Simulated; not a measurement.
**Quasiparticle gap of NaScSe2 (I-III-VI2 or I-V-VI2 ordering, started on the rocksalt lattice) (P4/nmm)**

Wanted: the gap of NaScSe2 (I-III-VI2 or I-V-VI2 ordering, started on the rocksalt lattice) (P4/nmm) with a many-body correction, and the time that it takes.

Main program and level: unnamed code; PBE, then G0W0 on it, plane waves, PAW.

The structure was built from a prototype and need not be the compound's stable phase.

## Step 1: The structure

It takes space group P4/nmm (No. 129, tetragonal). The conventional cell has a = 4.167 Å, b = 4.167 Å, c = 11.785 Å, α = 90.00°, β = 90.00°, γ = 90.00°. Na has 6 Se at 2.95 Å nearest. Nearest to Se lie 1 Sc at 2.95 Å and 5 Na at 2.95 Å. Nearest to Se lie 1 Na at 2.95 Å and 5 Sc at 2.95 Å. Nearest to Sc lie 6 Se at 2.95 Å. It derives from Na1Sc1Se2. Farther neighbours and most contacts between anions are not listed.

Structure file:

```cif
data_structure
_symmetry_space_group_name_H-M 'P 1'
_symmetry_Int_Tables_number 1
_cell_length_a 4.1667
_cell_length_b 4.1667
_cell_length_c 11.7852
_cell_angle_alpha 90.000
_cell_angle_beta 90.000
_cell_angle_gamma 90.000
_cell_volume 204.61
loop_
_atom_site_label
_atom_site_type_symbol
_atom_site_fract_x
_atom_site_fract_y
_atom_site_fract_z
_atom_site_occupancy
Na1 Na 0.50000 0.00000 0.87500 1
Se2 Se 0.50000 0.00000 0.12500 1
Na3 Na 0.00000 0.50000 0.12500 1
Se4 Se 0.00000 0.50000 0.37500 1
Sc5 Sc 0.50000 0.00000 0.37500 1
Se6 Se 0.50000 0.00000 0.62500 1
Sc7 Sc 0.00000 0.50000 0.62500 1
Se8 Se 0.00000 0.50000 0.87500 1
```

The start is a generated structure, not a measured one. The default PAW set here is soft_2. Its files were made with PBE.

## Step 2: Relaxation

The structure is relaxed first.

This step: DFT, PBE, plane waves, PAW.

Input file input.yaml:

```yaml
crystal:
  lattice:
    - [4.1666952975, 0.0, 0.0]
    - [0.0, 4.1666952975, 0.0]
    - [0.0, 0.0, 11.785194]
  atoms:
    - { symbol: Na, position: [0.5, 0.0, 0.875] }
    - { symbol: Se, position: [0.5, 0.0, 0.125] }
    - { symbol: Na, position: [0.0, 0.5, 0.125] }
    - { symbol: Se, position: [0.0, 0.5, 0.375] }
    - { symbol: Sc, position: [0.5, 0.0, 0.375] }
    - { symbol: Se, position: [0.5, 0.0, 0.625] }
    - { symbol: Sc, position: [0.0, 0.5, 0.625] }
    - { symbol: Se, position: [0.0, 0.5, 0.875] }
kpoints:
  mp_grid: { grid: [6, 6, 2] }
hamiltonian:
  xc: pbe
scf:
  occupations: { method: fermi_dirac, width: 0.02 }
relax:
  f_tol: 0.01
  max_steps: 100
  cell: {}
```

Started as:

```sh
> dft run input.yaml --threads 4 --pin off --max-ram 17510MiB --backend cpu --events-out ev --progress --plain --runs-dir out
```

Numbers of over 12 decimals in the logs are rounded to 6 here.

The log of the run:

```text
Engine: dft, aarch64-unknown-linux-gnu
Pseudopotentials: kind: paw
Pseudopotential: Na, paw, valence charge 9, recommended cutoff 420 eV (normal), Na.paw
Pseudopotential: Se, paw, valence charge 16, recommended cutoff 420 eV (normal), Se.paw
Pseudopotential: Sc, paw, valence charge 11, recommended cutoff 420 eV (normal), Sc.paw
Functional definition: PBE
  parameter kappa = 0.804
  parameter beta = 0.066725
  exchange = pbe_x(kappa = kappa, mu = beta*pi^2/3)
  correlation = pbe_c(beta = beta)
Crystal: 8 atoms, lattice volume = 204.607 Å³
Basis set: ecut = 420 eV, 3943 PW (Γ), exchange–correlation on 60×60×160 points (8 copies of the dense FFT grid, shifted against one another)
Bands: 63, of which v1, the nominal top of the filled ones, is band 52 counted from 1 (51 counted from 0)
Symmetry: 16 space group operations
Space group: P4/nmm (ITA 129), of the structure as read, at distance tolerance 5.9e-5 Å
k-points: 20 of 72
Non-local potential: Na, projectors of the file, l = 0: 3, l = 1: 2, l = 2: 1
Non-local potential: Se, projectors of the file, l = 0: 2, l = 1: 2, l = 2: 3, l = 3: 1
Non-local potential: Sc, projectors of the file, l = 0: 3, l = 1: 2, l = 2: 3, l = 3: 1
PAW form: soft (Blöchl's): semilocal exchange-correlation on the pseudo side does not see the compensation charge
PAW one-centre angular grid: Na, 110 points (default); XC on 64 Gauss nodes
PAW one-centre angular grid: Se, 590 points (default); XC on 64 Gauss nodes
PAW one-centre angular grid: Sc, 590 points (default); XC on 64 Gauss nodes
Initial density: superposition of atomic densities (neutral atoms: chi_scale 0, normalization atom), corrected by the library's trained network
Initial wavefunctions: pseudopotential atomic-orbital guess
Functional: x = pbe(κ = 0.804, μ = 0.219515), c = pbe(β = 0.066725)
SCF iter   1: F=—  HF=-29130.427932 eV  |F-HF|=—  |Δ(HF+E_count)|=         —  Δρ=5.18e-3  dr2=5.08e-1  ethr=1.77e-3  ⟨swp⟩=6.3  Hψ=4167  notcnv=0  defer=2
preconditioner: auto → LDOS  [metal: Δε(μ)=0.032 eV  Ē_g=6.402 eV  σ=0.020 eV  W_gap=0.36  n_scr=56 (ndim 8)  ℏωp=14.7 eV  f_vac=0.013  D(μ)=5.89/eV (n_scr^D=48)  β→1.0]
SCF iter   2: F=—  HF=-29130.408758 eV  |F-HF|=—  |Δ(HF+E_count)|=   1.92e-2  Δρ=2.03e-3  dr2=1.90e-2  ethr=4.88e-4  ⟨swp⟩=1.9  Hψ=1524  notcnv=0  defer=36
SCF iter   3: F=—  HF=-29130.406229 eV  |F-HF|=—  |Δ(HF+E_count)|=   2.53e-3  Δρ=4.91e-4  dr2=2.00e-3  ethr=1.83e-5  ⟨swp⟩=2.0  Hψ=1959  notcnv=0  defer=52
SCF iter   4: F=—  HF=-29130.406128 eV  |F-HF|=—  |Δ(HF+E_count)|=   1.02e-4  Δρ=2.24e-4  dr2=4.88e-4  ethr=1.93e-6  ⟨swp⟩=2.0  Hψ=1488  notcnv=0  defer=52
SCF iter   5: F=—  HF=-29130.406069 eV  |F-HF|=—  |Δ(HF+E_count)|=   5.87e-5  Δρ=1.17e-4  dr2=1.44e-4  ethr=4.69e-7  ⟨swp⟩=2.0  Hψ=1449  notcnv=0  defer=52
SCF iter   6: F=—  HF=-29130.406063 eV  |F-HF|=—  |Δ(HF+E_count)|=   5.92e-6  Δρ=4.10e-5  dr2=6.40e-6  ethr=1.39e-7  ⟨swp⟩=2.0  Hψ=1367  notcnv=0  defer=52
SCF iter   7: F=—  HF=-29130.405972 eV  |F-HF|=—  |Δ(HF+E_count)|=   9.14e-5  Δρ=1.65e-5  dr2=1.28e-6  ethr=6.15e-9  ⟨swp⟩=2.0  Hψ=2213  notcnv=0  defer=52
SCF iter   8: F=—  HF=-29130.405972 eV  |F-HF|=—  |Δ(HF+E_count)|=   1.42e-7  Δρ=6.29e-6  dr2=1.43e-7  ethr=1.23e-9  ⟨swp⟩=2.0  Hψ=1527  notcnv=0  defer=52
SCF iter   9: F=-29130.405972 eV  HF=-29130.405972 eV  |F-HF|=2.79e-9  |Δ(HF+E_count)|=   4.37e-8  Δρ=1.36e-6  dr2=2.40e-9  ethr=9.62e-11  ⟨swp⟩=3.3  Hψ=3442  notcnv=0
SCF 1 converged in 9 iterations: F = -29130.405972 eV  dr2 = 2.40e-9
  greatest PAW one-centre occupation: 1.000 electrons in one spin orbital (limit 2), on the Se atom at site 7 (counted from 0), in its partial waves of l = 2
relax step   1: F+E_penalty+E_count = -29130.40597177 eV  Δ(F+E_penalty+E_count) = +0.000e0 eV  max|allowed force component| = 2.061e0 eV/Å  Δτ_max = 0.0000 Å  P = -5.851 GPa  Ω = 204.607 Å³  (9 SCF iters, dr2 threshold 1.00e-7 eV, accepted)
[... from here on, the SCF cycles and remarks between the steps are left out ...]
relax step   2: F+E_penalty+E_count = -29131.94141102 eV  Δ(F+E_penalty+E_count) = -1.535e0 eV  max|allowed force component| = 9.220e-1 eV/Å  Δτ_max = 0.1956 Å  P = -2.132 GPa  Ω = 192.029 Å³  energy of the carried Pulay correction = +7.425e-4 eV  (7 SCF iters, dr2 threshold 8.00e-7 eV, accepted)
relax step   3: F+E_penalty+E_count = -29131.37817897 eV  Δ(F+E_penalty+E_count) = +5.632e-1 eV  max|allowed force component| = 3.890e0 eV/Å  Δτ_max = 0.1823 Å  P = +4.133 GPa  Ω = 185.896 Å³  energy of the carried Pulay correction = +1.122e-3 eV  (8 SCF iters, dr2 threshold 8.00e-7 eV, rejected (line search))
relax step   4: F+E_penalty+E_count = -29132.11978060 eV  Δ(F+E_penalty+E_count) = -1.784e-1 eV  max|allowed force component| = 4.490e-1 eV/Å  Δτ_max = 0.0889 Å  P = -0.411 GPa  Ω = 187.767 Å³  energy of the carried Pulay correction = +1.005e-3 eV  (11 SCF iters, accepted)
relax step   5: F+E_penalty+E_count = -29132.16008383 eV  Δ(F+E_penalty+E_count) = -4.030e-2 eV  max|allowed force component| = 1.606e-1 eV/Å  Δτ_max = 0.0726 Å  P = +0.381 GPa  Ω = 187.331 Å³  energy of the carried Pulay correction = +1.032e-3 eV  (8 SCF iters, dr2 threshold 8.00e-7 eV, accepted)
relax step   6: F+E_penalty+E_count = -29132.16401252 eV  Δ(F+E_penalty+E_count) = -3.929e-3 eV  max|allowed force component| = 2.120e-2 eV/Å  Δτ_max = 0.0170 Å  P = +0.023 GPa  Ω = 188.308 Å³  energy of the carried Pulay correction = +9.712e-4 eV  (6 SCF iters, dr2 threshold 8.00e-7 eV, accepted)
relax step   7: F+E_penalty+E_count = -29132.16431449 eV  Δ(F+E_penalty+E_count) = -3.020e-4 eV  max|allowed force component| = 1.469e-3 eV/Å  Δτ_max = 0.0062 Å  P = -0.010 GPa  Ω = 188.385 Å³  energy of the carried Pulay correction = +9.665e-4 eV  (6 SCF iters, dr2 threshold 7.42e-8 eV, accepted)
relax step   8: F+E_penalty+E_count = -29132.16314168 eV  Δ(F+E_penalty+E_count) = +1.173e-3 eV  max|allowed force component| = 1.338e-3 eV/Å  Δτ_max = 0.0000 Å  P = -0.007 GPa  Ω = 188.385 Å³  stress off target by 1.87e-2 GPa  SCF on the basis re-selected at this cell (its energy is not comparable with the rows above)  (7 SCF iters)
basis re-selected at this cell: Δ(F+E_penalty+E_count) = +1.173e-3 eV, ΔP = +0.003 GPa vs the last step (what re-selecting the basis moved, of the pressure what is left beyond the Pulay correction that the steps carried, after the strain that the cell walked since its last selection, with what the two solves' SCF thresholds leave and, on support functions, any second-order correction that the steps lacked; it is no measure of the basis error at this ecutwfc). The dense FFT grid was sized anew with the basis: this SCF ran on 27×27×80 points, the steps before it on 30×30×80, so part of this shift can come from that change (see relax.cell in the input reference). [rest of the remark cut]
SCF converged after 7 iterations
Free energy (F): -29132.163142 eV
Harris-Foulkes:  -29132.163142 eV  (|F-HF|=7.28e-11)
Internal energy: -29132.162947 eV  (E = F + TS)
E sigma→0 (E₀):  -29132.163044 eV
Entropy (-TS):   -0.000195 eV (-0.024 meV/atom)
Fermi energy:    6.909918 eV
--- Per-component energies (eV) ---
  E_band       = -2298.192260
  E_kinetic    = 1242.183382
  E_local      = -14256.809924  (includes V_loc(G=0)·N_el)
  E_nonlocal   = -1993.522819
  E_hartree    = 6448.706396
  E_xc         = -708.418062
  E_vxc        = -757.731017  (∫ρ·V_xc dr)
  E_paw        = -10078.985180  (= ΣΔE_a)
  E_vpaw       = 570.277611  (= ΣTr[D̂ρ^β])
  E_aug_tail   = -0.002366  (compensation charges beyond the density's cutoff)
  E_ewald      = -9785.314374
  E_smearing   = -0.000195  (= −TS)
  E_closure    = -0.000000  (closes the sum)
  Σ components = -29132.163142   (vs F -29132.163142, Δ=0.00e0)
--- Forces (eV/Å), atoms counted from 1 ---
  atom   1  Na    -0.00000000     0.00000000     0.00060344
  atom   2  Se    -0.00000000     0.00000000     0.00133794
  atom   3  Na    -0.00000000     0.00000000    -0.00060344
  atom   4  Se    -0.00000000     0.00000000     0.00123221
  atom   5  Sc    -0.00000000     0.00000000     0.00107377
  atom   6  Se    -0.00000000     0.00000000    -0.00123221
  atom   7  Sc    -0.00000000     0.00000000    -0.00107377
  atom   8  Se    -0.00000000     0.00000000    -0.00133794
  max |Σ_I F_I| component: 2.60e-27 eV/Å
--- Stress (GPa, compression-positive) ---
       -0.018655       0.000000      -0.000000
        0.000000      -0.018655       0.000000
       -0.000000       0.000000       0.014977
  P = ⅓ Tr σ = -0.0074 GPa (-0.074 kbar)
--- Relaxed structure (7 steps of the walk, 6 accepted, 1 SCFs on fresh bases) ---
  F+E_penalty+E_count = -29132.16314168 eV   max|allowed force component| = 1.338e-3 eV/Å   (the final SCF, on the basis selected at the relaxed cell)
  cell:  # Å, volume = 188.3847 Å³
    - [4.012705, 0, 0.0]
    - [0, 4.012705, 0.0]
    - [0.0, 0.0, 11.699606]
  atoms:
    - { symbol: Na, position: [0.5, 0, 0.888028] }
    - { symbol: Se, position: [0.5, 0, 0.151310] }
    - { symbol: Na, position: [0, 0.5, 0.111972] }
    - { symbol: Se, position: [0, 0.5, 0.394422] }
    - { symbol: Sc, position: [0.5, 0, 0.361149] }
    - { symbol: Se, position: [0.5, 0, 0.605578] }
    - { symbol: Sc, position: [0, 0.5, 0.638851] }
    - { symbol: Se, position: [0, 0.5, 0.848690] }
```

Run time: 33 s. Hardware: 4 threads of Arm Neoverse V1, shared host; peak memory 0.73 GiB; 2 min of CPU time.

Step by step:

| step | energy less that of the first step (eV) | largest force component (eV/Å) | pressure (GPa) | volume (Å³) |
| --- | --- | --- | --- | --- |
| 1 | 0.0000 | 2.0609 | -5.85 | 204.61 |
| 2 | -1.5354 | 0.9220 | -2.13 | 192.03 |
| 3 | -0.9722 | 3.8897 | 4.13 | 185.90 |
| 4 | -1.7138 | 0.4490 | -0.41 | 187.77 |
| 5 | -1.7541 | 0.1606 | 0.38 | 187.33 |
| 6 | -1.7580 | 0.0212 | 0.02 | 188.31 |
| 7 | -1.7583 | 0.0015 | -0.01 | 188.38 |
| 8* | -1.7572 | 0.0013 | -0.01 | 188.38 |

Relaxation steps marked * repeat the geometry before them on a plane-wave basis chosen anew for their cell, so energy and pressure can jump there. Relaxation step 3 was tried and not accepted.

Forces are held to the 16 operations that the run works with; a distortion that breaks them can't arise in this run.

| conventional cell, symmetrised | before | after | change |
| --- | --- | --- | --- |
| a (Å) | 4.167 | 4.013 | -3.7 % |
| b (Å) | 4.167 | 4.013 | -3.7 % |
| c (Å) | 11.785 | 11.700 | -0.7 % |
| volume (Å³/atom) | 25.58 | 23.55 | -7.9 % |

The atoms that moved most (Å, as changes of fractional coordinates times the final cell):

| atom | dx | dy | dz | length |
| --- | --- | --- | --- | --- |
| Se2 | 0.000 | 0.000 | 0.308 | 0.308 |
| Se8 | 0.000 | 0.000 | -0.308 | 0.308 |
| Se6 | 0.000 | 0.000 | -0.227 | 0.227 |
| Se4 | 0.000 | 0.000 | 0.227 | 0.227 |
| Sc7 | 0.000 | 0.000 | 0.162 | 0.162 |
| Sc5 | 0.000 | 0.000 | -0.162 | 0.162 |
| Na3 | 0.000 | 0.000 | -0.152 | 0.152 |
| Na1 | 0.000 | 0.000 | 0.152 | 0.152 |

Final coordinates:

```cif
data_structure
_symmetry_space_group_name_H-M 'P 1'
_symmetry_Int_Tables_number 1
_cell_length_a 4.0127
_cell_length_b 4.0127
_cell_length_c 11.6996
_cell_angle_alpha 90.000
_cell_angle_beta 90.000
_cell_angle_gamma 90.000
_cell_volume 188.38
loop_
_atom_site_label
_atom_site_type_symbol
_atom_site_fract_x
_atom_site_fract_y
_atom_site_fract_z
_atom_site_occupancy
Na1 Na 0.50000 0.00000 0.88803 1
Se2 Se 0.50000 0.00000 0.15131 1
Na3 Na 0.00000 0.50000 0.11197 1
Se4 Se 0.00000 0.50000 0.39442 1
Sc5 Sc 0.50000 0.00000 0.36115 1
Se6 Se 0.50000 0.00000 0.60558 1
Sc7 Sc 0.00000 0.50000 0.63885 1
Se8 Se 0.00000 0.50000 0.84869 1
```

[end of part 1 of 3]

[Paths, hosts, dates, memory and timing lines, banners, echoed tables and standing remarks are left out of the program output.]

[Logs are printed without paths, hosts, clocks, repeated set-up lines and the standing remarks that a program may print on its own settings, such as how far it seeks lower states.]

[Runs of the session that timed out or met a known fault of the program may be left out.]

[Cells called generated may have been cut or substituted from an entry of the Crystallography Open Database or the Materials Project.]

[Hosts, paths, dates, database ids (printed as entryN), source tags and the programs' standing remarks are cut or masked in the printed files.]

[Where an RPA ε∞ is given, it is that of the G0W0 mesh and is not shown converged in it. Names of k-points follow the symmetry that the program found, which can be lower than the space group named. Band edges on a path are those of the sampled points; other points can move an edge, and change direct to indirect where valleys lie close.]

[Hybrid gaps are those of their k-mesh and are not shown converged in it.]
